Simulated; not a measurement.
Entries from a set of simulations; values are calculated unless marked as measured.

```json
{"subject": "Honeycomb PAs monolayer in a perpendicular field", "lattice_ang": [[3.4232, 0.0, -0.0], [-1.7116, 2.9646, -0.0], [0.0, 0.0, 19.3244]], "atoms": [["As", 0.6667, 0.3333, 0.4657], ["P", 0.3333, 0.6667, 0.5343]], "method": "plane-wave DFT, PBE-D3(BJ), built-in PAW (and 1 further level or step)", "program": "unnamed code", "settings_of_one_run": "cutoff 420 eV, 18×18×1 k-mesh, smearing width 0.02585 eV, 1 layers, stack honeycomb PAs monolayer", "cost": "4 runs, 48 s in all on 2 threads of Arm Neoverse V1, shared host (the runs of this entry)", "notes": "The program’s warnings: xc potential rough in thin density. Semilocal functionals give gaps that are too small, and excitons are not included. Spin-orbit coupling is left out.", "results": {"gap_without_field": "1.77 eV", "ionisation_energy_upper_face": "5.95 eV", "electron_affinity_upper_face": "4.18 eV", "step_between_the_vacuum_levels": "0.502 eV", "equivalent_conductor_thickness_atoms_held": "3.88 Å"}}
```

[Logs are printed without paths, hosts, clocks, repeated set-up lines and the standing remarks that a program may print on its own settings, such as how far it seeks lower states.]

[Hosts, paths, dates, database ids (printed as entryN), source tags and the programs' standing remarks are cut or masked in the printed files.]

[Maps of the electrostatic potential energy from the program leave out the sawtooth potential of an applied field or a dipole correction, so their vacuum need not be flat; planar profiles and work functions include it.]
